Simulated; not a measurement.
# MnS (Fm-3m): electron–phonon coupling and resistivity, part 3 of 6

Question: is the lattice of MnS (Fm-3m) stable, and if so, what are its coupling constant and resistivity?

DFT PBE, scalar-relativistic, plane waves, PAW; PAW set soft_1.

So far, resistivity at 300 K (μΩ cm): step 4 (resistivity: q 2×2×2, k 6×6×6, scattering 8×8×8) 21.7. Also log mean phonon energy ħω_log, spin up (meV): step 4 17.8. The relaxed cell has a = 5.119 Å (conventional setting).

### Step 5. Coupling and resistivity: q 2×2×2, k 8×8×8, scattering 12×12×12

The next rung changes the k mesh of the density and its response; the scattering mesh, which samples the Fermi surface.

File input.yaml:

```yaml
crystal:
  lattice:
    - [0.0, 2.5594052765, 2.5594052765]
    - [2.5594052765, 0.0, 2.5594052765]
    - [2.5594052765, 2.5594052765, 0.0]
  atoms:
    - { symbol: Mn, position: [0.0, 0.0, 0.0], spin: 4.5 }
    - { symbol: S, position: [0.5, 0.5, 0.5], spin: 0.16 }
kpoints:
  mp_grid: { grid: [8, 8, 8] }
hamiltonian:
  xc: pbe
  pseudopotentials: { kind: paw, paw: { folder: soft_1 } }
scf:
  occupations: { method: gaussian, width: 0.15 }
output:
  eigenvalues: true
  populations: true
magnetization:
  spin_polarized: true
phonons:
  method: dfpt
  qmesh: [2, 2, 2]
  temperatures: { t_max: 1000, t_step: 50 }
  qpath:
    path:
      - [[0.0, 0.0, 0.0], [0.5, 0.0, 0.5], [0.625, 0.25, 0.625]]
      - [[0.375, 0.375, 0.75], [0.0, 0.0, 0.0], [0.5, 0.5, 0.5], [0.5, 0.25, 0.75], [0.5, 0.0, 0.5]]
    npoints: 10
  electrical_resistivity:
    mesh: [12, 12, 12]
    temperatures: [20.0, 50.0, 77.0, 100.0, 150.0, 200.0, 300.0, 400.0, 600.0, 800.0]
```

Launch:

```
$ dft run input.yaml --threads 4 --pin off --max-ram 12288MiB --backend cpu --events-out ev --progress --plain --runs-dir out
```

Numbers of over 12 decimals in the logs are rounded to 6 here.

The log of the run:

```text
[...]
Crystal: 2 atoms, lattice volume = 33.531 Å³
Basis set: ecut = 420 eV, 645 PW (Γ), exchange–correlation on 50×50×50 points (8 copies of the dense FFT grid, shifted against one another)
Bands: 17, of which v1, the nominal top of the filled ones, is band 11 counted from 1 (10 counted from 0)
Symmetry: 48 space group operations
[...]
k-points: 29 of 512
[...]
Starting moments: Σ|m| = 4.66 μB on 2 of 2 sites
[...]
SCF 1 converged in 11 iterations: F = -4801.848054 eV  dr2 = 3.27e-9
[...]
SCF iter   4: F=-4801.848054 eV  HF=-4801.848054 eV  |F-HF|=9.09e-13  |Δ(HF+E_count)|=  4.64e-11  Δρ=1.35e-7 (↑8.80e-8 ↓1.35e-7)  dr2=2.85e-12  dr2_m=3.20e-12  M=4.603 μB ∫|m|=4.603 μB  ethr=1.00e-12  ⟨swp⟩=4.2  Hψ=4091  notcnv=0
SCF 2 converged in 4 iterations: F = -4801.848054 eV  dr2 = 2.85e-12
[...]
SCF iter   4: F=-4801.848054 eV  HF=-4801.848054 eV  |F-HF|=9.09e-13  |Δ(HF+E_count)|=  4.55e-12  Δρ=1.07e-7 (↑5.46e-8 ↓1.07e-7)  dr2=4.43e-12  dr2_m=5.95e-13  M=4.603 μB ∫|m|=4.603 μB  ethr=1.00e-12  ⟨swp⟩=2.4  Hψ=2104  notcnv=0
SCF 3 converged in 4 iterations: F = -4801.848054 eV  dr2 = 4.43e-12
[...]
SCF iter   4: F=-4801.848054 eV  HF=-4801.848054 eV  |F-HF|=1.82e-12  |Δ(HF+E_count)|=  4.64e-11  Δρ=1.35e-7 (↑8.85e-8 ↓1.35e-7)  dr2=2.83e-12  dr2_m=3.21e-12  M=4.603 μB ∫|m|=4.603 μB  ethr=1.00e-12  ⟨swp⟩=2.0  Hψ=2818  notcnv=0
SCF 4 converged in 4 iterations: F = -4801.848054 eV  dr2 = 2.83e-12
[...]
SCF converged after 4 iterations
Magnetization: 4.6027 μB (12.8013 up, 8.1987 down)
Absolute magnetization: 4.6027 μB (∫|ρ↑−ρ↓|, with the PAW one-centre terms)
[...]
Per-site moments (μB) at R_I (Å): [(4.101975, 1.055755), (0.140893, 1.055755)]
Free energy (F): -4801.848054 eV
[...]
Internal energy: -4801.839048 eV  (E = F + TS)
E sigma→0 (E₀):  -4801.843551 eV
Entropy (-TS):   -0.009006 eV (-4.503 meV/atom)
Fermi energy:    11.062672 eV
[...]
--- Band table (eV; the first three rows and the last of 58) ---
  k-point 0 ↑: bands = [... 7 lower, 7.6797, 7.7849, 7.7849, 9.1166, 9.1166, 9.1166, 13.1602, 19.6749, ... 2 higher]
  k-point 1 ↑: bands = [... 7 lower, 7.2848, 7.7741, 7.7741, 8.6269, 9.6884, 9.6884, 14.0782, 18.5858, ... 2 higher]
  k-point 2 ↑: bands = [... 7 lower, 6.6227, 7.9699, 7.9699, 8.4820, 10.5895, 10.5895, 14.8613, 18.2225, ... 2 higher]
  k-point 28 ↓: bands = [... 7 lower, 6.6753, 12.0175, 12.0175, 12.2504, 12.5800, 12.5892, 17.0220, 18.9642, ... 2 higher]
[...]
ASR residual: 1.121e-4 → 0.000e0 eV/Å²; symmetrization residual: 5.307e-8 eV/Å²
  ASR residual per site (eV/Å²): 5.60e-5 1.12e-4
  Γ frequencies (cm⁻¹): 0.00 0.00 0.00 214.24 214.24 214.24
--- Phonons (arbitrary-q DFPT): 3 irreducible q on the 2×2×2 mesh ---
[...]
interpolated dispersion: 62 rows × 6 modes
[...]
--- Electrical resistivity: potentials and phonons of a 2×2×2 supercell ---
[...]
at the Fermi level of each mesh (of a tensor a third of its trace):
[...]
12×12×12     up              0.5199              3.9041    0.4313    0.4857          17.527
       12×12×12   down              0.4684              2.9435    0.3283    0.4076          18.923
          6×6×6     up              0.3854              3.3505    0.3275    0.3890          18.123
          6×6×6   down              0.4504              2.7980    0.3106    0.3920          19.312
          3×3×3     up              0.3066              3.5013    0.4037    0.5750          18.099
          3×3×3   down              0.3139              2.1929    0.1416    0.1773          19.397
  resistivity on the deck's mesh, µΩ·cm:
[...]
20.00     1.1235e-2              no     1.1235e-2     1.1235e-2     1.1235e-2       2.3259e-2         1.4512e-2
     50.00     7.0311e-1             yes     7.0311e-1     7.0311e-1     7.0311e-1       9.9584e-1         7.2477e-1
     77.00      2.4248e0              no      2.4248e0      2.4248e0      2.4248e0        2.9192e0          2.3183e0
    100.00      4.3514e0              no      4.3514e0      4.3514e0      4.3514e0        4.8632e0          4.0037e0
    150.00      8.8223e0              no      8.8223e0      8.8223e0      8.8223e0        9.2254e0          7.8390e0
    200.00      1.3135e1              no      1.3135e1      1.3135e1      1.3135e1        1.3479e1          1.1547e1
    300.00      2.1283e1              no      2.1283e1      2.1283e1      2.1283e1        2.1680e1          1.8598e1
    400.00      2.9134e1              no      2.9134e1      2.9134e1      2.9134e1        2.9696e1          2.5416e1
    600.00      4.4550e1              no      4.4550e1      4.4550e1      4.4550e1        4.5704e1          3.8832e1
    800.00      5.9894e1              no      5.9894e1      5.9894e1      5.9894e1        6.2052e1          5.2213e1
[...]
vibrations of 8 cells: unjudged by the run; compare a larger repeat
[...]
--- Löwdin populations: 2 sites ---
  site symbol       q [e]    m [muB]
     0     Mn     14.0262     4.3596
     1      S      6.8102     0.2068
  spilling = 0.007793 (of n_electrons = 21.000000)
```

It took 36 s on 4 threads of Intel Xeon Platinum 8488C (Sapphire Rapids), shared host; peak memory 0.77 GiB.

Numbers from this step:

| Property | Result |
| --- | --- |
| magnetization | 4.603 μB |
| absolute magnetization | 4.603 μB |
| site moments | 4.102, 0.1409 μB |
| zero point energy | 0.06455 eV/cell |
| highest frequency, solved or plainly interpolated | 273.6 cm⁻¹ |
| Debye temperature (second moment) | 341 K |
| resistivity at 300 K | 21.28 μΩ cm |
| resistivity times mean free path | 11.75, 11.75, 11.75 × 10⁻¹⁶ Ω m² (xx, yy, zz) |
| coupling λ by branch | 0.065, 0.0779, 0.0957, 0.0617, 0.0381, 0.0441 (branches by rank of frequency) |
| coupling constant λ, spin up | 0.4313 |
| coupling constant λ, spin down | 0.3283 |
| log mean phonon energy ħω_log, spin up | 17.53 meV |
| log mean phonon energy ħω_log, spin down | 18.92 meV |
| density of states at the Fermi level, spin up | 0.5199 states/eV a spin and cell |
| density of states at the Fermi level, spin down | 0.4684 states/eV a spin and cell |
| transport coupling constant λ_tr, spin up | 0.4857, 0.4857, 0.4857 (xx, yy, zz) |

Some points of the scattering mesh along the symmetry lines, up to three branches each (those of largest λ), at most 39 rows; the frequencies are those of the scattering step, which can differ from the solved and plainly interpolated ones; single rows converge slowly. Mode couplings:

```csv
q1,q2,q3,branch,ħω (meV),λ_q,half width (meV)
0.1667,0,0.1667,1,7.27,0.035,0.00287
0.1667,0,0.1667,3,14.35,0.171,0.0548
0.1667,0,0.1667,4,25.94,0.2,0.209
0.4167,0,0.4167,1,11.19,0.0886,0.0172
0.4167,0,0.4167,2,11.19,0.0886,0.0172
0.4167,0,0.4167,3,14.7,0.213,0.0715
0.5833,0.1667,0.5833,1,11.79,0.124,0.0268
0.5833,0.1667,0.5833,2,14.14,0.126,0.0393
0.5833,0.1667,0.5833,3,14.56,0.146,0.0481
0.25,0.25,0.25,1,10.04,0.143,0.0224
0.25,0.25,0.25,2,10.04,0.143,0.0224
0.25,0.25,0.25,3,18.31,0.114,0.0594
0.4167,0.4167,0.4167,1,15.41,0.034,0.0125
0.4167,0.4167,0.4167,2,15.41,0.034,0.0125
0.4167,0.4167,0.4167,5,24.86,0.0697,0.0669
0.5,0.4167,0.5833,1,15.47,0.0343,0.0127
0.5,0.4167,0.5833,2,15.58,0.0502,0.0189
0.5,0.4167,0.5833,3,21.68,0.0397,0.0289
0.5,0.1667,0.6667,2,14.25,0.121,0.0383
0.5,0.1667,0.6667,3,15.92,0.148,0.0581
0.5,0.1667,0.6667,4,27.47,0.117,0.137
0.5,0,0.5,1,11.13,0.121,0.0232
0.5,0,0.5,2,11.13,0.121,0.0232
0.5,0,0.5,3,13.69,0.184,0.0534
```

By its own test the run is not converged in the mesh. λ = 0.382 and 21.3 μΩ cm at 300 K, against 0.361 and 21.7 in the run with q 2×2×2, k 6×6×6, scattering 8×8×8 (+5.9 % and -1.8 %). The run's own test puts 8 % between its two finest meshes on the component of the resistivity at 300 K that moves most, more than that change. By the run's own test λ of one spin channel moves by 24 % between its two finest scattering meshes.

### Step 6. Electron–phonon run: cutoff 700 eV

The cutoff alone departs from the run on q 2×2×2, k 6×6×6, scattering 8×8×8.

Changes to input.yaml since step 5:

```diff
@@ -9,3 +9,3 @@
 kpoints:
-  mp_grid: { grid: [8, 8, 8] }
+  mp_grid: { grid: [6, 6, 6] }
 hamiltonian:
@@ -18,2 +18,4 @@
   populations: true
+basis:
+  ecutwfc: 700.0
 magnetization:
@@ -30,3 +32,4 @@
   electrical_resistivity:
-    mesh: [12, 12, 12]
+    mesh: [8, 8, 8]
     temperatures: [20.0, 50.0, 77.0, 100.0, 150.0, 200.0, 300.0, 400.0, 600.0, 800.0]
+  electron_occupations: "off"
```

A higher cutoff as a rule lowers the total energy; the question is whether the property still moves.

The log of the run:

```text
[...]
Crystal: 2 atoms, lattice volume = 33.531 Å³
Basis set: ecut = 700 eV, 1411 PW (Γ), exchange–correlation on 64×64×64 points (8 copies of the dense FFT grid, shifted against one another)
Bands: 17, of which v1, the nominal top of the filled ones, is band 11 counted from 1 (10 counted from 0)
Symmetry: 48 space group operations
[...]
k-points: 16 of 216
[...]
Starting moments: Σ|m| = 4.66 μB on 2 of 2 sites
[...]
SCF 1 converged in 11 iterations: F = -4801.865766 eV  dr2 = 1.41e-10
[...]
SCF iter   5: F=-4801.865766 eV  HF=-4801.865766 eV  |F-HF|=9.09e-13  |Δ(HF+E_count)|=  5.46e-12  Δρ=4.33e-8 (↑4.33e-8 ↓2.56e-8)  dr2=5.91e-13  dr2_m=1.12e-13  M=4.532 μB ∫|m|=4.533 μB  ethr=1.00e-12  ⟨swp⟩=4.0  Hψ=1990  notcnv=0
SCF 2 converged in 5 iterations: F = -4801.865766 eV  dr2 = 5.91e-13
[...]
SCF iter   5: F=-4801.865766 eV  HF=-4801.865766 eV  |F-HF|=0.00e0  |Δ(HF+E_count)|=  9.09e-13  Δρ=9.75e-8 (↑8.99e-8 ↓9.75e-8)  dr2=3.34e-12  dr2_m=8.63e-13  M=4.532 μB ∫|m|=4.533 μB  ethr=1.00e-12  ⟨swp⟩=2.0  Hψ=1010  notcnv=0
SCF 3 converged in 5 iterations: F = -4801.865766 eV  dr2 = 3.34e-12
[...]
SCF iter   5: F=-4801.865766 eV  HF=-4801.865766 eV  |F-HF|=9.09e-13  |Δ(HF+E_count)|=  5.46e-12  Δρ=4.34e-8 (↑4.34e-8 ↓2.56e-8)  dr2=6.01e-13  dr2_m=1.12e-13  M=4.532 μB ∫|m|=4.533 μB  ethr=1.00e-12  ⟨swp⟩=1.5  Hψ=1237  notcnv=0
SCF 4 converged in 5 iterations: F = -4801.865766 eV  dr2 = 6.01e-13
[...]
SCF converged after 5 iterations
Magnetization: 4.5322 μB (12.7661 up, 8.2339 down)
Absolute magnetization: 4.5325 μB (∫|ρ↑−ρ↓|, with the PAW one-centre terms)
[...]
Per-site moments (μB) at R_I (Å): [(4.062314, 1.055755), (0.123300, 1.055755)]
Free energy (F): -4801.865766 eV
[...]
Internal energy: -4801.855204 eV  (E = F + TS)
E sigma→0 (E₀):  -4801.860485 eV
Entropy (-TS):   -0.010562 eV (-5.281 meV/atom)
Fermi energy:    11.112318 eV
[...]
--- Band table (eV; the first three rows and the last of 32) ---
  k-point 0 ↑: bands = [... 7 lower, 7.7092, 7.8114, 7.8114, 9.1028, 9.1028, 9.1028, 13.1607, 19.6770, ... 2 higher]
  k-point 1 ↑: bands = [... 7 lower, 7.0663, 7.8592, 7.8592, 8.5317, 9.9870, 9.9870, 14.5047, 18.2380, ... 2 higher]
  k-point 2 ↑: bands = [... 7 lower, 6.3021, 8.1483, 8.1483, 8.5761, 11.1289, 11.1289, 14.5066, 17.3561, ... 2 higher]
  k-point 15 ↓: bands = [... 7 lower, 6.8664, 11.2997, 12.1575, 12.3941, 12.5755, 12.6184, 15.5948, 18.3836, ... 2 higher]
[...]
ASR residual: 4.635e-5 → 0.000e0 eV/Å²; symmetrization residual: 4.671e-11 eV/Å²
  ASR residual per site (eV/Å²): 4.63e-5 1.09e-5
  Γ frequencies (cm⁻¹): 0.00 0.00 0.00 214.90 214.90 214.90
--- Phonons (arbitrary-q DFPT): 3 irreducible q on the 2×2×2 mesh ---
[...]
interpolated dispersion: 62 rows × 6 modes
[...]
--- Electrical resistivity: potentials and phonons of a 2×2×2 supercell ---
[...]
at the Fermi level of each mesh (of a tensor a third of its trace):
[...]
8×8×8     up              0.4638              3.7740    0.3941    0.4575          17.767
          8×8×8   down              0.4703              2.9045    0.3303    0.4105          18.600
          4×4×4     up              0.3492              2.7157    0.2230    0.3588          18.359
          4×4×4   down              0.4156              2.4932    0.2461    0.3078          18.868
  resistivity on the deck's mesh, µΩ·cm:
[...]
20.00     1.2240e-2              no     1.2240e-2     1.2240e-2     1.2240e-2       2.5076e-2         1.4598e-2
     50.00     7.1312e-1              no     7.1312e-1     7.1312e-1     7.1312e-1        1.0072e0         7.2972e-1
     77.00      2.4588e0              no      2.4588e0      2.4588e0      2.4588e0        2.9614e0          2.3388e0
    100.00      4.4182e0              no      4.4182e0      4.4182e0      4.4182e0        4.9408e0          4.0474e0
    150.00      8.9695e0              no      8.9695e0      8.9695e0      8.9695e0        9.3902e0          7.9437e0
    200.00      1.3373e1              no      1.3373e1      1.3373e1      1.3373e1        1.3743e1          1.1723e1
    300.00      2.1742e1              no      2.1742e1      2.1742e1      2.1742e1        2.2183e1          1.8952e1
    400.00      2.9861e1              no      2.9861e1      2.9861e1      2.9861e1        3.0500e1          2.5988e1
    600.00      4.5920e1              no      4.5920e1      4.5921e1      4.5920e1        4.7273e1          3.9929e1
    800.00      6.2001e1              no      6.2001e1      6.2001e1      6.2001e1        6.4551e1          5.3901e1
[...]
vibrations of 8 cells: unjudged by the run; compare a larger repeat
[...]
--- Löwdin populations: 2 sites ---
  site symbol       q [e]    m [muB]
     0     Mn     14.0401     4.3158
     1      S      6.7948     0.1842
  spilling = 0.007864 (of n_electrons = 21.000000)
```

The job ended after 28 s (4 threads; peak memory 0.92 GiB; 99 s of CPU time).

Numbers from this step:

* magnetization: 4.532 μB
* absolute magnetization: 4.533 μB
* site moments: 4.062, 0.1233 μB
* zero point energy: 0.06391 eV/cell
* highest frequency, solved or plainly interpolated: 273.2 cm⁻¹
* Debye temperature (second moment): 338 K
* resistivity at 300 K: 21.74 μΩ cm
* resistivity times mean free path: 12.62, 12.62, 12.62 × 10⁻¹⁶ Ω m² (xx, yy, zz)
* coupling λ by branch: 0.058, 0.0698, 0.0967, 0.0609, 0.034, 0.0426 (branches by rank of frequency)
* coupling constant λ, spin up: 0.3941
* coupling constant λ, spin down: 0.3303
* log mean phonon energy ħω_log, spin up: 17.77 meV
* log mean phonon energy ħω_log, spin down: 18.6 meV
* density of states at the Fermi level, spin up: 0.4638 states/eV a spin and cell
* density of states at the Fermi level, spin down: 0.4703 states/eV a spin and cell
* transport coupling constant λ_tr, spin up: 0.4575, 0.4575, 0.4575 (xx, yy, zz)

One curve a spin channel. Table of Eliashberg function α²F by phonon energy:

```
phonon energy (meV)   α²F up  α²F tr up  α²F down  α²F tr down
                2.5   2.9e-4     1.0e-4    1.0e-4            0
                5.0  0.00643    0.00332   0.00228       5.8e-4
                7.5   0.0174     0.0160   0.00679      0.00391
               10.0   0.0420     0.0462    0.0239       0.0198
               12.5    0.183      0.157    0.0853       0.0782
               15.0    0.336      0.298     0.255        0.331
               17.5   0.0898     0.0883     0.246        0.349
               20.0    0.143      0.234     0.304        0.478
               22.5    0.110      0.185     0.136        0.222
               25.0    0.208      0.304     0.167        0.222
               27.5    0.205      0.240     0.127        0.126
               30.0    0.308      0.417     0.215        0.212
               32.5    0.154      0.235    0.0966        0.122
```

Resistivity, by row:

```csv
T (K),ρ_xx (μΩ cm),ρ_yy,ρ_zz,"ρ by Ziman's lowest order, mean","ρ by relaxation times, mean",within 2 % of the coarser mesh
20,0.01224,0.01224,0.01224,0.02508,0.0146,no
50,0.7131,0.7131,0.7131,1.007,0.7297,no
77,2.459,2.459,2.459,2.961,2.339,no
100,4.418,4.418,4.418,4.941,4.047,no
150,8.97,8.97,8.97,9.39,7.944,no
200,13.37,13.37,13.37,13.74,11.72,no
300,21.74,21.74,21.74,22.18,18.95,no
400,29.86,29.86,29.86,30.5,25.99,no
600,45.92,45.92,45.92,47.27,39.93,no
800,62,62,62,64.55,53.9,no
```

By its own test the run is not converged in the mesh. λ = 0.362 and 21.7 μΩ cm at 300 K, against 0.361 and 21.7 in the run with q 2×2×2, k 6×6×6, scattering 8×8×8 (+0.2 % and +0.3 %). By the run's own test λ of one spin channel moves by 43 % between its two finest scattering meshes.

(Continued in part 4 of 6.)

[Logs are printed without paths, hosts, clocks, repeated set-up lines and the standing remarks that a program may print on its own settings, such as how far it seeks lower states.]

[Hosts, paths, dates, database ids (printed as entryN), source tags and the programs' standing remarks are cut or masked in the printed files.]
